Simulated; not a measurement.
# Changing one interface of CoSi2/GaP/NiSi2, part 6 of 7

Aim: how does a layer inserted at one face change the conductance of CoSi2/GaP/NiSi2? The lower electrode is CoSi2 fluorite(111) turned by 180 degrees (type B), the upper one NiSi2 fluorite(111); the barrier is GaP zinc blende(111) (whole bilayers). In the first transport cell, after relaxation, the nearest pair of electrode and barrier is Si–P at 2.30 Å, along the normal, at the lower face and Si–Ga at 2.47 Å, along the normal, at the upper one. Added layers are forced onto the same net, whatever their own spacing. All share a net of side 3.843 Å, which strains the lower electrode by +1.4 %, the upper one by +0.1 % and the barrier by -1.4 %, against typed lattice constants near PBE's. The first steps treat the bulk electrodes alone.

PBE DFT, plane waves, PAW files (the session's first sound run).

So far, transmission at the Fermi level (a spin, zone mean): step 5 (transmission over a wide range of energy, inserted clean, atomic planes in the …) 0.0569; step 6 (conductance on a fine mesh, inserted clean, atomic planes in the barrier 6) 0.0469; step 8 (transmission over a wide range of energy, inserted 1 monolayer of Al at the …) 0.0236. Also channels of the lower lead: step 5 1.27; step 6 1.37.

## 9. Conductance, inserted 1 monolayer of Al at the left face, gap between the electrodes 13.52 Å

Level of this step: PBE DFT, plane waves, PAW files; ballistic transmission by layer matching between semi-infinite leads.

The conductance of the changed junction, on the mesh and energies of the first conductance run.

The input, input.yaml:

```yaml
crystal:
  lattice:
    - [3.843, 0.0, 0.0]
    - [-1.9215, 3.3281356267, 0.0]
    - [0.0, 0.0, 78.1228367957]
  atoms:
    - { symbol: Co, position: [0.33333333, 0.66666667, 0.089602481] }
    - { symbol: Si, position: [0.0, 0.0, 0.0991377479] }
    - { symbol: Si, position: [0.33333333, 0.66666667, 0.1192886151] }
    - { symbol: Co, position: [0.0, 0.0, 0.128823882] }
    - { symbol: Si, position: [0.66666667, 0.33333333, 0.1383591489] }
    - { symbol: Si, position: [0.0, 0.0, 0.1585100161] }
    - { symbol: Co, position: [0.66666667, 0.33333333, 0.168045283] }
    - { symbol: Si, position: [0.33333333, 0.66666667, 0.17758055] }
    - { symbol: Si, position: [0.66666667, 0.33333333, 0.1977314171] }
    - { symbol: Co, position: [0.33333333, 0.66666667, 0.207266684] }
    - { symbol: Si, position: [0.0, 0.0, 0.216801951] }
    - { symbol: Si, position: [0.33333333, 0.66666667, 0.2369528181] }
    - { symbol: Co, position: [0.0, 0.0, 0.246488085] }
    - { symbol: Si, position: [0.66666667, 0.33333333, 0.256023352] }
    - { symbol: Si, position: [0.0, 0.0, 0.2761742191] }
    - { symbol: Co, position: [0.66666667, 0.33333333, 0.285709486] }
    - { symbol: Si, position: [0.33333333, 0.66666667, 0.295244753] }
    - { symbol: Si, position: [0.66666667, 0.33333333, 0.3153956201] }
    - { symbol: Co, position: [0.33333333, 0.66666667, 0.324930887] }
    - { symbol: Si, position: [0.0, 0.0, 0.334466154] }
    - { symbol: Si, position: [0.33333333, 0.66666667, 0.3546170211] }
    - { symbol: Co, position: [0.0, 0.0, 0.364152288] }
    - { symbol: Si, position: [0.66666667, 0.33333333, 0.373687555] }
    - { symbol: Si, position: [0.0, 0.0, 0.3938384221] }
    - { symbol: Co, position: [0.66666667, 0.33333333, 0.403373689] }
    - { symbol: Si, position: [0.33333333, 0.66666667, 0.4137211594] }
    - { symbol: Al, position: [0.66666667, 0.33333333, 0.4327414578] }
    - { symbol: P, position: [0.66666667, 0.33333333, 0.4626708533] }
    - { symbol: Ga, position: [0.0, 0.0, 0.4733929821] }
    - { symbol: P, position: [0.0, 0.0, 0.5037188125] }
    - { symbol: Ga, position: [0.33333333, 0.66666667, 0.5143121519] }
    - { symbol: P, position: [0.33333333, 0.66666667, 0.5446560537] }
    - { symbol: Ga, position: [0.66666667, 0.33333333, 0.5552310252] }
    - { symbol: Si, position: [0.66666667, 0.33333333, 0.5867299541] }
    - { symbol: Ni, position: [0.0, 0.0, 0.5969332258] }
    - { symbol: Si, position: [0.33333333, 0.66666667, 0.6071629437] }
    - { symbol: Si, position: [0.0, 0.0, 0.6271652592] }
    - { symbol: Ni, position: [0.33333333, 0.66666667, 0.6373949772] }
    - { symbol: Si, position: [0.66666667, 0.33333333, 0.6476246951] }
    - { symbol: Si, position: [0.33333333, 0.66666667, 0.6676270106] }
    - { symbol: Ni, position: [0.66666667, 0.33333333, 0.6778567286] }
    - { symbol: Si, position: [0.0, 0.0, 0.6880864465] }
    - { symbol: Si, position: [0.66666667, 0.33333333, 0.708088762] }
    - { symbol: Ni, position: [0.0, 0.0, 0.71831848] }
    - { symbol: Si, position: [0.33333333, 0.66666667, 0.7285481979] }
    - { symbol: Si, position: [0.0, 0.0, 0.7485505134] }
    - { symbol: Ni, position: [0.33333333, 0.66666667, 0.7587802314] }
    - { symbol: Si, position: [0.66666667, 0.33333333, 0.7690099493] }
    - { symbol: Si, position: [0.33333333, 0.66666667, 0.7890122648] }
    - { symbol: Ni, position: [0.66666667, 0.33333333, 0.7992419828] }
    - { symbol: Si, position: [0.0, 0.0, 0.8094717007] }
    - { symbol: Si, position: [0.66666667, 0.33333333, 0.8294740162] }
    - { symbol: Ni, position: [0.0, 0.0, 0.8397037342] }
    - { symbol: Si, position: [0.33333333, 0.66666667, 0.8499334521] }
    - { symbol: Si, position: [0.0, 0.0, 0.8699357676] }
    - { symbol: Ni, position: [0.33333333, 0.66666667, 0.8801654856] }
    - { symbol: Si, position: [0.66666667, 0.33333333, 0.8903952035] }
    - { symbol: Si, position: [0.33333333, 0.66666667, 0.910397519] }
kpoints:
  mp_grid: { grid: [8, 8, 1] }
scf:
  occupations: { method: fermi_dirac, width: 0.1 }
  max_iter: 150
hamiltonian:
  xc: pbe
output:
  transmission:
    kmesh: [24, 24]
    e_range: [-0.26, 0.27]
    de: 0.0375
    leads: [[11, 14], [44, 47]]
```

Run with:

```sh
dft run input.yaml --threads 8 --pin off --max-ram 24576MiB --backend cpu --events-out ev --progress --plain --runs-dir out
```

Numbers of over 12 decimals in the logs are rounded to 6 here.

What it wrote:

```text
[...]
Crystal: 58 atoms, lattice volume = 999.193 Å³
Basis set: ecut = 420 eV, 19461 PW (Γ)
Bands: 303, of which v1, the nominal top of the filled ones, is band 245 counted from 1 (244 counted from 0)
Symmetry: 6 space group operations
[...]
k-points: 10 of 64 (time reversal used)
[...]
SCF iter   1: F=—  HF=-128643.732657 eV  |F-HF|=—  |Δ(HF+E_count)|=         —  Δρ=9.80e-3  dr2=1.15e1  ethr=1.77e-3  ⟨swp⟩=8.5  Hψ=15212  notcnv=0  defer=127
[...]
SCF iter  13: F=-128643.586882 eV  HF=-128643.586882 eV  |F-HF|=6.39e-9  |Δ(HF+E_count)|=   3.35e-9  Δρ=1.03e-6  dr2=1.54e-8  ethr=2.04e-11  ⟨swp⟩=22.8  Hψ=11980  notcnv=0
SCF 1 converged in 13 iterations: F = -128643.586882 eV  dr2 = 1.54e-8
[...]
transmission: 356 of 3538 steps passed
transmission: 712 of 3538 steps passed
[...]
transmission: 3538 of 3538 steps passed
SCF converged after 13 iterations
Free energy (F): -128643.586882 eV
[...]
Internal energy: -128642.966219 eV  (E = F + TS)
E sigma→0 (E₀):  -128643.276551 eV
Entropy (-TS):   -0.620663 eV (-10.701 meV/atom)
Fermi energy:    8.809311 eV
[...]
--- Band table (eV; the first three rows and the last of 10) ---
  k-point 0: bands = [... 241 lower, 10.0323, 10.0679, 10.0799, 10.0799, 10.1417, 10.2208, 10.3998, 10.4456, ... 54 higher]
  k-point 1: bands = [... 241 lower, 9.5998, 9.6122, 9.6864, 9.7968, 9.8342, 9.9201, 9.9627, 10.0356, ... 54 higher]
  k-point 2: bands = [... 241 lower, 8.8308, 8.8838, 8.9061, 8.9831, 9.1004, 9.1772, 9.2966, 9.3962, ... 54 higher]
  k-point 9: bands = [... 241 lower, 7.9670, 7.9910, 8.1250, 8.2230, 8.2404, 8.3031, 8.3329, 8.3476, ... 54 higher]
--- Transmission ---
  basis      : 109 plane waves across, 58 finite elements along
  points     : 61, standing for a mesh of 24 x 24
[...]
filled         : 14.5 meV over the level at which it is neutral
    channels       : 1.369792e0 a spin
[...]
slowest decay  : 0.1095 /Å at (0.4167, 0.0833)
[...]
filled         : 17.1 meV under the level at which it is neutral
    channels       : 1.060764e0 a spin
[...]
slowest decay  : 0.0353 /Å at (0.2083, 0.1667)
  junction   : crystal 0 to crystal 1, 20.79 to 57.70 Å
    transmission   : 2.081451e-2 a spin
[...]
resistance     : 7.4653e-2 Ω µm² beyond half of each lead's own
```

The job ended after 4.4 min (8 threads of Arm Neoverse V2, shared host; peak memory 10 GiB).

Numbers from this step:

```yaml
transmission_at_the_fermi_level_a_spin_zone_mean: 0.02081
channels_of_the_lower_lead: 1.370
channels_of_the_upper_lead: 1.061
ballistic_conductance_of_the_lower_lead: 8.05e14 S/m²
junction_conductance: 1.31e13 S/m²
error_estimates_by_source_in_the_log_s_order: 1.3, 0, 15.7, 12.5, 3.1 %
resistance_area_product_beyond_the_leads: 0.07465 Ω um²
```

One spin. Transmission, zone mean against energy, zero at the Fermi level:

| energy (eV) | transmission, zone mean |
| --- | --- |
| -0.260 | 0.0125 |
| -0.223 | 0.0164 |
| -0.185 | 0.0179 |
| -0.147 | 0.0188 |
| -0.110 | 0.0184 |
| -0.072 | 0.0210 |
| -0.035 | 0.0199 |
| 0.003 | 0.0208 |
| 0.040 | 0.0233 |
| 0.077 | 0.0253 |
| 0.115 | 0.0291 |
| 0.152 | 0.0309 |
| 0.190 | 0.0294 |
| 0.228 | 0.0289 |
| 0.265 | 0.0277 |

One spin. Open channels, zone mean against energy, zero at the Fermi level:

```csv
energy (eV),lower lead,upper lead
-0.260,1.60,0.842
-0.223,1.55,0.852
-0.185,1.47,0.894
-0.147,1.45,0.967
-0.110,1.42,1.01
-0.072,1.37,1.01
-0.035,1.35,1.03
0.003,1.37,1.06
0.040,1.26,1.06
0.077,1.23,1.08
0.115,1.21,1.15
0.152,1.20,1.15
0.190,1.20,1.19
0.228,1.18,1.26
0.265,1.12,1.28
```

Transmission over k1 and k2. At 0.0025 eV from the Fermi level.

Values, 12 rows by 16 columns, each cell a mean:
```
0.000 0.001 0.002 0.006 0.000 0.000 0.007 0.002 0.000 0.000 0.000 0.000 0.000 0.000 0.000 0.000
0.001 0.003 0.013 0.035 0.003 0.000 0.011 0.023 0.014 0.005 0.001 0.000 0.000 0.000 0.000 0.000
0.000 0.005 0.024 0.033 0.031 0.014 0.012 0.021 0.043 0.030 0.006 0.000 0.000 0.000 0.000 0.000
0.000 0.000 0.000 0.007 0.032 0.062 0.035 0.054 0.052 0.025 0.002 0.000 0.000 0.000 0.000 0.000
0.000 0.007 0.021 0.008 0.013 0.043 0.140 0.209 0.155 0.054 0.011 0.009 0.015 0.014 0.000 0.000
0.000 0.001 0.015 0.037 0.042 0.061 0.167 0.131 0.075 0.195 0.070 0.045 0.039 0.029 0.001 0.000
0.000 0.000 0.004 0.030 0.017 0.034 0.054 0.171 0.170 0.251 0.105 0.045 0.019 0.017 0.025 0.001
0.000 0.000 0.000 0.006 0.000 0.002 0.011 0.047 0.080 0.093 0.070 0.045 0.013 0.002 0.003 0.003
0.000 0.000 0.000 0.000 0.000 0.000 0.004 0.019 0.048 0.023 0.021 0.038 0.030 0.010 0.000 0.000
0.000 0.000 0.000 0.000 0.000 0.000 0.016 0.023 0.038 0.016 0.003 0.006 0.025 0.032 0.027 0.004
0.000 0.000 0.000 0.000 0.000 0.000 0.000 0.001 0.004 0.023 0.006 0.000 0.012 0.019 0.001 0.001
0.000 0.000 0.000 0.000 0.000 0.000 0.000 0.000 0.000 0.000 0.001 0.000 0.000 0.001 0.000 0.000
```
Columns: k1 (b1) from -0.5 to 0.458; rows upwards: k2 (b2) from -0.5 to 0.458.

G = 1.3e13 S/m² (1/G = 0.0761 Ω µm²), 0.45 times the clean junction. The largest error estimate is 16 %, from the mesh across the current. In the worse lead the potential repeats within 11 meV, which the program lets pass, though it still puts 12 % of error on the junction's conductance through them.

## 10. Relaxation, 15 atoms, inserted 1 monolayer of Cu at the left face

This step: PBE DFT, plane waves, PAW files.

System of this step: CoSi2/1 monolayer of Cu/GaP/NiSi2. The cell holds 15 atoms: 6 Si, 1 Co, 1 Cu, 3 P, 3 Ga and 1 Ni. Cell: a = 3.843 Å, b = 3.843 Å, c = 35.351 Å, α = 90.0°, β = 90.0°, γ = 120.0°. Vacuum lies along c.

The new interface needs a relaxation of its own, since bond lengths at the faces set the dipole and the overlap. A short slab in vacuum serves: only the barrier and the layers next to it are taken over, and later cells can add or drop layers in the barrier's middle. The dipole correction removes the field that unlike faces would set up across the vacuum.

The input, input.yaml:

```yaml
crystal:
  lattice:
    - [3.843, 0.0, 0.0]
    - [-1.9215, 3.3281356267, 0.0]
    - [0.0, 0.0, 35.3514154134]
  atoms:
    - { symbol: Si, position: [0.66666667, 0.33333333, 0.2262992841] }
    - { symbol: Si, position: [0.0, 0.0, 0.2696406633] }
    - { symbol: Co, position: [0.66666667, 0.33333333, 0.2913113529] }
    - { symbol: Si, position: [0.33333333, 0.66666667, 0.3129820425] }
    - { symbol: Cu, position: [0.66666667, 0.33333333, 0.3443226168] }
    - { symbol: P, position: [0.66666667, 0.33333333, 0.4133438985] }
    - { symbol: Ga, position: [0.0, 0.0, 0.4360557367] }
    - { symbol: P, position: [0.0, 0.0, 0.5041912516] }
    - { symbol: Ga, position: [0.33333333, 0.66666667, 0.5269030898] }
    - { symbol: P, position: [0.33333333, 0.66666667, 0.5950386047] }
    - { symbol: Ga, position: [0.66666667, 0.33333333, 0.617750443] }
    - { symbol: Si, position: [0.66666667, 0.33333333, 0.68507448] }
    - { symbol: Ni, position: [0.0, 0.0, 0.707231039] }
    - { symbol: Si, position: [0.33333333, 0.66666667, 0.7293875979] }
    - { symbol: Si, position: [0.0, 0.0, 0.7737007159] }
kpoints:
  mp_grid: { grid: [8, 8, 1] }
scf:
  occupations: { method: fermi_dirac, width: 0.1 }
  max_iter: 150
hamiltonian:
  xc: pbe
efield:
  axis: 3
  dipole_correction: true
relax:
  f_tol: 0.04
  max_steps: 60
output:
  forces: true
```

What it wrote:

```text
[...]
Crystal: 15 atoms, lattice volume = 452.145 Å³
Basis set: ecut = 420 eV, 8807 PW (Γ), exchange–correlation on 54×54×480 points (8 copies of the dense FFT grid, shifted against one another)
Bands: 81, of which v1, the nominal top of the filled ones, is band 66 counted from 1 (65 counted from 0)
Symmetry: 6 space group operations
[...]
- { symbol: P, position: [0.333333, 0.666667, 0.596233] }
    - { symbol: Ga, position: [0.666667, 0.333333, 0.618734] }
    - { symbol: Si, position: [0.666667, 0.333333, 0.689126] }
    - { symbol: Ni, position: [-2.9772841064461734e-17, -1.5908012851221444e-17, 0.710696] }
    - { symbol: Si, position: [0.333333, 0.666667, 0.734876] }
    - { symbol: Si, position: [-3.204859968718533e-17, -1.655822960057104e-17, 0.775512] }
[key lines of the parts left out:]
SCF converged after 9 iterations
Free energy (F): -35022.674630 eV
Fermi energy:    2.848484 eV
Dipole field:    D = 0.007132 V/Å  (p = 0.017820 e·Å, saw-weighted, corrected)
Work function:   Φ+ = 5.0412 eV   Φ− = 5.2934 eV
```

Wall time 26 s (8 threads); peak memory 1.8 GiB; 3.3 min of CPU time.

Step by step:

| step | energy less that of the first step (eV) | largest force component (eV/Å) |
| --- | --- | --- |
| 1 | 0.0000 | 9.6110 |
| 2 | -1.3741 | 3.2124 |
| 3 | -1.6572 | 0.8243 |
| 4 | -1.7251 | 0.1780 |
| 5 | -1.7270 | 0.1523 |
| 6 | -1.7302 | 0.0396 |

Forces are held to the 6 operations that the run works with; a distortion that breaks them can't arise in this run.

The atoms that moved most (Å):

| atom | dx | dy | dz | length |
| --- | --- | --- | --- | --- |
| Si2 | 0.000 | 0.000 | -0.395 | 0.395 |
| Cu5 | 0.000 | 0.000 | 0.260 | 0.260 |
| Si4 | 0.000 | 0.000 | -0.237 | 0.237 |
| Si1 | 0.000 | 0.000 | -0.205 | 0.205 |
| Co3 | 0.000 | 0.000 | -0.202 | 0.202 |
| Si14 | 0.000 | 0.000 | 0.194 | 0.194 |
| Si12 | 0.000 | 0.000 | 0.143 | 0.143 |
| Ni13 | 0.000 | 0.000 | 0.122 | 0.122 |

The relaxed structure:

```cif
data_structure
_symmetry_space_group_name_H-M 'P 1'
_symmetry_Int_Tables_number 1
_cell_length_a 3.8430
_cell_length_b 3.8430
_cell_length_c 35.3514
_cell_angle_alpha 90.000
_cell_angle_beta 90.000
_cell_angle_gamma 120.000
_cell_volume 452.15
loop_
_atom_site_label
_atom_site_type_symbol
_atom_site_fract_x
_atom_site_fract_y
_atom_site_fract_z
_atom_site_occupancy
Si1 Si 0.66667 0.33333 0.22049 1
Si2 Si 0.00000 0.00000 0.25847 1
Co3 Co 0.66667 0.33333 0.28560 1
Si4 Si 0.33333 0.66667 0.30628 1
Cu5 Cu 0.66667 0.33333 0.35169 1
P6 P 0.66667 0.33333 0.41446 1
Ga7 Ga 0.00000 0.00000 0.43738 1
P8 P 0.00000 0.00000 0.50557 1
Ga9 Ga 0.33333 0.66667 0.52812 1
P10 P 0.33333 0.66667 0.59623 1
Ga11 Ga 0.66667 0.33333 0.61873 1
Si12 Si 0.66667 0.33333 0.68913 1
Ni13 Ni 0.00000 0.00000 0.71070 1
Si14 Si 0.33333 0.66667 0.73488 1
Si15 Si 0.00000 0.00000 0.77551 1
```

The largest force component on a free atom ends at 0.040 eV/Å. The work functions of the outer faces are 5.29 and 5.04 eV.

(Part 6 of 7 ends here.)

[Logs are printed without paths, hosts, clocks, repeated set-up lines and the standing remarks that a program may print on its own settings, such as how far it seeks lower states.]

[Hosts, paths, dates, database ids (printed as entryN), source tags and the programs' standing remarks are cut or masked in the printed files.]
